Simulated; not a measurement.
# Al(111) / 1 layer Pd(111) / Al(111): resistance against film thickness, part 2 of 2

Wanted: interface resistance and thickness dependence for Al(111) / 1 layer Pd(111) / Al(111).

unnamed code; plane-wave DFT, PBE, PAW files; ballistic transport by layer matching (Landauer), zero bias.

So far. Step 2 (With 1 layer): The lead's potential steps by 6.7 meV from period to period, small in itself. The program estimates the junction's conductance to 3 % from the k-mesh, 0.4 % from the leads' distance from neutral and 1.2 % from their steps. Step 3 (With 3 layers, k-mesh 15×15×1, film layers 3): The conductance of the junction is 6.7e14 S/m², 30 % under the 9.6e14 S/m² of the last finished run.

**4. With 5 layers, k-mesh 15×15×1, film layers 5**

The stack now holds 5 film layers; the k-mesh follows the cell, and the energies span -0.27 to 0.27 eV.

System of this step: Al(111) / 5 layers Pd(111) / Al(111). The cell holds 13 atoms: 8 Al and 5 Pd. Cell: a = 2.862 Å, b = 2.862 Å, c = 29.112 Å, α = 92.8°, β = 87.2°, γ = 120.0°. It derives from Al and Pd. Regions: lead, 8 atoms (8 Al); films, 5 atoms (5 Pd). The structure is stacked along c, and the current runs across the ab planes.

The input, input.yaml:

```yaml
crystal:
  lattice:
    - [2.862347037, 0.0, 0.0]
    - [-1.4311735185, 2.4788652485, 0.0]
    - [1.4311735185, -0.8262884162, 29.0652890377]
  atoms:
    - { symbol: Al, position: [0.9865985818, 0.0134014182, 0.0402042547] }
    - { symbol: Al, position: [0.2931290786, 0.7068709214, 0.1206127642] }
    - { symbol: Al, position: [0.5996595754, 0.4003404246, 0.2010212737] }
    - { symbol: Al, position: [0.9061900723, 0.0938099277, 0.2814297832] }
    - { symbol: Pd, position: [0.2142309232, 0.7857690768, 0.3573072303] }
    - { symbol: Pd, position: [0.5237821283, 0.4762178717, 0.4286536152] }
    - { symbol: Pd, position: [0.8333333333, 0.1666666667, 0.5] }
    - { symbol: Pd, position: [0.1428845384, 0.8571154616, 0.5713463848] }
    - { symbol: Pd, position: [0.4524357434, 0.5475642566, 0.6426927697] }
    - { symbol: Al, position: [0.7604765944, 0.2395234056, 0.7185702168] }
    - { symbol: Al, position: [0.0670070912, 0.9329929088, 0.7989787263] }
    - { symbol: Al, position: [0.3735375881, 0.6264624119, 0.8793872358] }
    - { symbol: Al, position: [0.6800680849, 0.3199319151, 0.9597957453] }
kpoints:
  mp_grid: { grid: [15, 15, 1] }
hamiltonian:
  xc: pbe
scf:
  occupations: { method: fermi_dirac, width: 0.1 }
output:
  transmission:
    leads: [[0, 1]]
    kmesh: [30, 30]
    e_range: [-0.27, 0.27]
    de: 0.036
  write_potential: true
  write_density: true
  volumetric_format: npy
```

Launch:

```
$ dft run input.yaml --threads 4 --pin off --max-ram 8192MiB --backend cpu --events-out ev --progress --plain --runs-dir out
```

Numbers of over 12 decimals in the logs are rounded to 6 here.

What it wrote:

```text
[...]
Crystal: 13 atoms, lattice volume = 206.229 Å³
Basis set: ecut = 420 eV, 4051 PW (Γ)
Bands: 70, of which v1, the nominal top of the filled ones, is band 57 counted from 1 (56 counted from 0)
Symmetry: 4 space group operations
k-points: 64 of 225
[...]
--- Transmission ---
  basis      : 61 plane waves across, 39 finite elements along
  points     : 241, standing for a mesh of 30 x 30
[...]
filled         : 14.3 meV over the level at which it is neutral
    channels       : 1.354444e0 a spin
[...]
slowest decay  : 0.0634 /Å at (0.4000, 0.3000)
  junction   : crystal 0 to crystal 0, 0.70 to 27.43 Å
    transmission   : 5.985921e-1 a spin
[...]
resistance     : 7.8668e-4 Ω µm² beyond half of each lead's own
[key lines of the parts left out:]
SCF converged after 7 iterations
Free energy (F): -39165.408757 eV
Fermi energy:    12.198978 eV
```

It took 93 s on 4 threads of Arm Neoverse V2, shared host; peak memory 0.96 GiB.

This step gave:

```yaml
free_energy: -39165.4088 eV
energy_at_zero_smearing: -39165.2460 eV
fermi_energy: 12.20 eV
step_of_the_lead_s_potential: 2.8 meV
estimated_errors_of_the_lead_s_conductance: 0, 3.7, 0.3 % (band edges, k-mesh, distance from neutral)
lead_conductance_per_cell: 1.351 G₀
conductance_of_the_junction: 6.83e14 S/m²
junction_conductance_per_cell: 0.6254 G₀
estimated_errors_of_the_junction_s_conductance: 0.4, 0, 4.9, 2.8, 1.1 % (energy step, band edges, k-mesh, leads' steps, distance from neutral)
area_resistance_that_the_stack_adds_contact_term_taken_off_spin_by_spin: 0.7867 fΩ m²
```

Per spin. The transmission, zone mean by energy, zero at the Fermi level:

```csv
energy (eV),"transmission, zone mean"
-0.270,0.726
-0.234,0.654
-0.198,0.625
-0.162,0.591
-0.126,0.609
-0.090,0.619
-0.054,0.652
-0.018,0.673
0.018,0.599
0.054,0.595
0.090,0.589
0.126,0.592
0.162,0.565
0.198,0.558
0.234,0.550
0.270,0.549
```

The conductance of the junction is 6.8e14 S/m², 1.2 % over the 6.7e14 S/m² of the last finished run, within the error estimates, leads' steps apart, of 3.4 and 4.9 %.

**5. With 7 layers, k-mesh 15×15×1, film layers 7**

The stack now holds 7 film layers; the k-mesh follows the cell, and the energies span -0.27 to 0.27 eV.

System of this step: Al(111) / 7 layers Pd(111) / Al(111). The cell holds 15 atoms: 8 Al and 7 Pd. Its edges and angles: a = 2.862 Å, b = 2.862 Å, c = 33.213 Å, α = 90.0°, β = 90.0°, γ = 120.0°. It derives from Al and Pd. Regions: lead, 8 atoms (8 Al); films, 7 atoms (7 Pd). The structure is stacked along c, and the current runs across the ab planes.

input.yaml, the sections that differ from step 4:

```yaml
crystal:
  lattice:
    - [2.862347037, 0.0, 0.0]
    - [-1.4311735185, 2.4788652485, 0.0]
    - [0.0, 0.0, 33.2126956314]
  atoms:
    - { symbol: Al, position: [0.0, 0.0, 0.0351837833] }
    - { symbol: Al, position: [0.3333333333, 0.6666666667, 0.1055513498] }
    - { symbol: Al, position: [0.6666666667, 0.3333333333, 0.1759189163] }
    - { symbol: Al, position: [0.0, 0.0, 0.2462864828] }
    - { symbol: Pd, position: [0.3333333333, 0.6666666667, 0.3126887995] }
    - { symbol: Pd, position: [0.6666666667, 0.3333333333, 0.3751258663] }
    - { symbol: Pd, position: [0.0, 0.0, 0.4375629332] }
    - { symbol: Pd, position: [0.3333333333, 0.6666666667, 0.5] }
    - { symbol: Pd, position: [0.6666666667, 0.3333333333, 0.5624370668] }
    - { symbol: Pd, position: [0.0, 0.0, 0.6248741337] }
    - { symbol: Pd, position: [0.3333333333, 0.6666666667, 0.6873112005] }
    - { symbol: Al, position: [0.6666666667, 0.3333333333, 0.7537135172] }
    - { symbol: Al, position: [0.0, 0.0, 0.8240810837] }
    - { symbol: Al, position: [0.3333333333, 0.6666666667, 0.8944486502] }
    - { symbol: Al, position: [0.6666666667, 0.3333333333, 0.9648162167] }
# kpoints, hamiltonian, scf, output: as in step 4
```

What it wrote:

```text
[...]
Crystal: 15 atoms, lattice volume = 235.656 Å³
Basis set: ecut = 420 eV, 4623 PW (Γ)
Bands: 90, of which v1, the nominal top of the filled ones, is band 75 counted from 1 (74 counted from 0)
Symmetry: 12 space group operations
[...]
k-points: 27 of 225
[...]
--- Transmission ---
  basis      : 61 plane waves across, 46 finite elements along
  points     : 91, standing for a mesh of 30 x 30
[...]
filled         : 22.1 meV over the level at which it is neutral
    channels       : 1.354444e0 a spin
[...]
slowest decay  : 0.0617 /Å at (0.3000, 0.3000)
  junction   : crystal 0 to crystal 0, 0.70 to 31.57 Å
    transmission   : 5.779189e-1 a spin
[...]
resistance     : 9.1175e-4 Ω µm² beyond half of each lead's own
[key lines of the parts left out:]
SCF converged after 9 iterations
Free energy (F): -53111.019526 eV
Fermi energy:    13.168843 eV
```

It took 47 s on 4 threads; peak memory 0.93 GiB.

This step gave:

```
free energy                                                                : -53111.0195 eV
energy at zero smearing                                                    : -53110.8163 eV
Fermi energy                                                               : 13.17 eV
step of the lead's potential                                               : 2.5 meV
estimated errors of the lead's conductance                                 : 0, 3.8, 0.4 % (band edges, k-mesh, distance from neutral)
lead conductance per cell                                                  : 1.353 G₀
conductance of the junction                                                : 6.30e14 S/m²
junction conductance per cell                                              : 0.5765 G₀
estimated errors of the junction's conductance                             : 0.4, 0.2, 4.6, 2.6, 1 % (energy step, band edges, k-mesh, leads' steps, distance from neutral)
area resistance that the stack adds (contact term taken off, spin by spin) : 0.9118 fΩ m²
```

Per spin. Transmission, zone mean against energy, zero at the Fermi level:

```
energy (eV)  transmission, zone mean
     -0.270                    0.701
     -0.234                    0.706
     -0.198                    0.609
     -0.162                    0.594
     -0.126                    0.659
     -0.090                    0.585
     -0.054                    0.552
     -0.018                    0.546
      0.018                    0.578
      0.054                    0.609
      0.090                    0.623
      0.126                    0.579
      0.162                    0.530
      0.198                    0.533
      0.234                    0.546
      0.270                    0.542
```

The conductance of the junction is 6.3e14 S/m², 7.8 % under the 6.8e14 S/m² of the last finished run, no more than the error estimates, leads' steps apart, of 4.9 and 4.6 % together.

**6. With 9 layers, k-mesh 15×15×1, film layers 9**

The stack now holds 9 film layers; the k-mesh follows the cell, and the energies span -0.27 to 0.27 eV.

System of this step: Al(111) / 9 layers Pd(111) / Al(111). The cell holds 17 atoms: 8 Al and 9 Pd. Its edges and angles: a = 2.862 Å, b = 2.862 Å, c = 37.397 Å, α = 87.8°, β = 92.2°, γ = 120.0°. It derives from Al and Pd. Regions: lead, 8 atoms (8 Al); films, 9 atoms (9 Pd). The structure is stacked along c, and the current runs across the ab planes.

The input, input.yaml:

```yaml
crystal:
  lattice:
    - [2.862347037, 0.0, 0.0]
    - [-1.4311735185, 2.4788652485, 0.0]
    - [-1.4311735185, 0.8262884162, 37.3601022251]
  atoms:
    - { symbol: Al, position: [0.0104259911, 0.9895740089, 0.0312779734] }
    - { symbol: Al, position: [0.3646113068, 0.6353886932, 0.0938339203] }
    - { symbol: Al, position: [0.7187966224, 0.2812033776, 0.1563898671] }
    - { symbol: Al, position: [0.072981938, 0.927018062, 0.218945814] }
    - { symbol: Pd, position: [0.4259922333, 0.5740077667, 0.2779766999] }
    - { symbol: Pd, position: [0.7778275083, 0.2221724917, 0.3334825249] }
    - { symbol: Pd, position: [0.1296627833, 0.8703372167, 0.38898835] }
    - { symbol: Pd, position: [0.4814980583, 0.5185019417, 0.444494175] }
    - { symbol: Pd, position: [0.8333333333, 0.1666666667, 0.5] }
    - { symbol: Pd, position: [0.1851686083, 0.8148313917, 0.555505825] }
    - { symbol: Pd, position: [0.5370038833, 0.4629961167, 0.61101165] }
    - { symbol: Pd, position: [0.8888391584, 0.1111608416, 0.6665174751] }
    - { symbol: Pd, position: [0.2406744334, 0.7593255666, 0.7220233001] }
    - { symbol: Al, position: [0.5936847287, 0.4063152713, 0.781054186] }
    - { symbol: Al, position: [0.9478700443, 0.0521299557, 0.8436101329] }
    - { symbol: Al, position: [0.3020553599, 0.6979446401, 0.9061660797] }
    - { symbol: Al, position: [0.6562406755, 0.3437593245, 0.9687220266] }
kpoints:
  mp_grid: { grid: [15, 15, 1] }
hamiltonian:
  xc: pbe
scf:
  occupations: { method: fermi_dirac, width: 0.1 }
output:
  transmission:
    leads: [[0, 1]]
    kmesh: [30, 30]
    e_range: [-0.27, 0.27]
    de: 0.036
  write_potential: true
  write_density: true
  volumetric_format: npy
```

What it wrote:

```text
[...]
Crystal: 17 atoms, lattice volume = 265.084 Å³
Basis set: ecut = 420 eV, 5213 PW (Γ)
Bands: 112, of which v1, the nominal top of the filled ones, is band 93 counted from 1 (92 counted from 0)
Symmetry: 4 space group operations
k-points: 64 of 225
[...]
--- Transmission ---
  basis      : 61 plane waves across, 54 finite elements along
  points     : 241, standing for a mesh of 30 x 30
[...]
filled         : 15.3 meV over the level at which it is neutral
    channels       : 1.354444e0 a spin
[...]
slowest decay  : 0.0632 /Å at (0.4000, 0.3000)
  junction   : crystal 0 to crystal 0, 0.70 to 35.72 Å
    transmission   : 5.317323e-1 a spin
[...]
resistance     : 9.8847e-4 Ω µm² beyond half of each lead's own
[key lines of the parts left out:]
SCF converged after 9 iterations
Free energy (F): -67056.608031 eV
Fermi energy:    13.915198 eV
```

The job ended after 2.6 min (4 threads; peak memory 1.6 GiB; 9.2 min of CPU time).

This step gave:

```
free energy                                                                : -67056.6080 eV
energy at zero smearing                                                    : -67056.3485 eV
Fermi energy                                                               : 13.92 eV
step of the lead's potential                                               : 3 meV
estimated errors of the lead's conductance                                 : 0, 3.7, 0.3 % (band edges, k-mesh, distance from neutral)
lead conductance per cell                                                  : 1.352 G₀
conductance of the junction                                                : 6.00e14 S/m²
junction conductance per cell                                              : 0.5497 G₀
estimated errors of the junction's conductance                             : 0.3, 0.1, 5.9, 3, 1.1 % (energy step, band edges, k-mesh, leads' steps, distance from neutral)
area resistance that the stack adds (contact term taken off, spin by spin) : 0.9885 fΩ m²
```

Per spin. The transmission, zone mean by energy, zero at the Fermi level:

```
energy (eV)  transmission, zone mean
     -0.270                    0.594
     -0.234                    0.672
     -0.198                    0.712
     -0.162                    0.757
     -0.126                    0.641
     -0.090                    0.600
     -0.054                    0.570
     -0.018                    0.554
      0.018                    0.532
      0.054                    0.525
      0.090                    0.513
      0.126                    0.599
      0.162                    0.553
      0.198                    0.527
      0.234                    0.527
      0.270                    0.516
```

The conductance of the junction is 6.0e14 S/m², 4.7 % under the 6.3e14 S/m² of the last finished run, within the error estimates, leads' steps apart, of 4.6 and 5.9 %.

**7. The ladder**

Times are for 4 threads of Arm Neoverse V2, shared host. Results by setting:

```csv
no.,film layers,"area resistance that the stack adds (contact term taken off, spin by spin) (fΩ m²)",conductance of the junction (S/m²),time,memory (GiB)
1,1,0.3633,9.61e14,46 s,0.53
2,3,0.8059,6.74e14,65 s,0.74
3,5,0.7867,6.83e14,93 s,0.96
4,7,0.9118,6.30e14,47 s,0.93
5,9,0.9885,6.00e14,2.6 min,1.6
```

**8. With 3 layers**

A repeat with spin polarisation and starting moments that differ from atom to atom; in the lead they break the period.

This step: plane-wave DFT, PBE, PAW files; ballistic transport by layer matching (Landauer), zero bias; changed: magnetization = {"spin_polarized": true}.

System of this step: Al(111) / 3 layers Pd(111) / Al(111). The cell holds 11 atoms: 8 Al and 3 Pd. Its edges and angles: a = 2.862 Å, b = 2.862 Å, c = 24.973 Å, α = 86.7°, β = 93.3°, γ = 120.0°. It derives from Al and Pd. Regions: lead, 8 atoms (8 Al); films, 3 atoms (3 Pd). The structure is stacked along c, and the current runs across the ab planes.

input.yaml, the sections that differ from step 6:

```yaml
crystal:
  lattice:
    - [2.862347037, 0.0, 0.0]
    - [-1.4311735185, 2.4788652485, 0.0]
    - [-1.4311735185, 0.8262884162, 24.917882444]
  atoms:
    - { symbol: Al, position: [0.0156319902, 0.9843680098, 0.0468959707], spin: 1.0 }
    - { symbol: Al, position: [0.380229304, 0.619770696, 0.1406879121], spin: -1.0 }
    - { symbol: Al, position: [0.7448266178, 0.2551733822, 0.2344798534], spin: 0.5 }
    - { symbol: Al, position: [0.1094239316, 0.8905760684, 0.3282717948], spin: 0.5 }
    - { symbol: Pd, position: [0.4722595034, 0.5277404966, 0.4167785103], spin: 4.0 }
    - { symbol: Pd, position: [0.8333333333, 0.1666666667, 0.5], spin: 0.5 }
    - { symbol: Pd, position: [0.1944071632, 0.8055928368, 0.5832214897], spin: -1.0 }
    - { symbol: Al, position: [0.5572427351, 0.4427572649, 0.6717282052], spin: 4.0 }
    - { symbol: Al, position: [0.9218400489, 0.0781599511, 0.7655201466], spin: 2.0 }
    - { symbol: Al, position: [0.2864373626, 0.7135626374, 0.8593120879], spin: 0.5 }
    - { symbol: Al, position: [0.6510346764, 0.3489653236, 0.9531040293], spin: -2.0 }
magnetization:
  spin_polarized: true
# kpoints, hamiltonian, scf, output: as in step 6
```

What it wrote:

```text
Error: inconsistent input (output.transmission.leads, crystal): the sites of the lead [0, 1] differ in their species, or no multiple of their step up to half the cell repeats the moments and Hubbard potentials there.
List the leads and leave barriers out. Name each by two sites of one ion a step apart, counted from 0. A search, which can't tell a lead from a barrier or a film with its gap, finds:
  [0, 0]  Al8Pd3, period 24.9179 Å from a height of 17.21 Å
```

Elapsed: 0.04 s, on 4 threads; peak memory 0.074 GiB.

The program refused the input before any cycle.

The program's message: “Error: inconsistent input (output.transmission.leads, crystal): the sites of the lead [0, 1] differ in their species, or no multiple of their step up to half the cell repeats the moments and Hubbard p …”

**9. Outcome**

```yaml
area_resistance_1_layer: 0.363 fΩ m²
area_resistance_3_layers: 0.806 fΩ m²
area_resistance_5_layers: 0.787 fΩ m²
area_resistance_7_layers: 0.912 fΩ m²
area_resistance_9_layers: 0.988 fΩ m²
```

What this shows: The stack adds 0.36 fΩ m² with 1 layer and 0.99 fΩ m² with 9. From 3 to 9 layers it grows by 23 %, though no single step exceeds the two runs' error estimates together; nothing scatters inside a perfect film, so this is no ohmic growth. Atoms sit on ideal sites and aren't relaxed. Pd(111) is stretched by 4.1 % in plane to fit Al(111).

[Logs are printed without paths, hosts, clocks, repeated set-up lines and the standing remarks that a program may print on its own settings, such as how far it seeks lower states.]

[Hosts, paths, dates, database ids (printed as entryN), source tags and the programs' standing remarks are cut or masked in the printed files.]
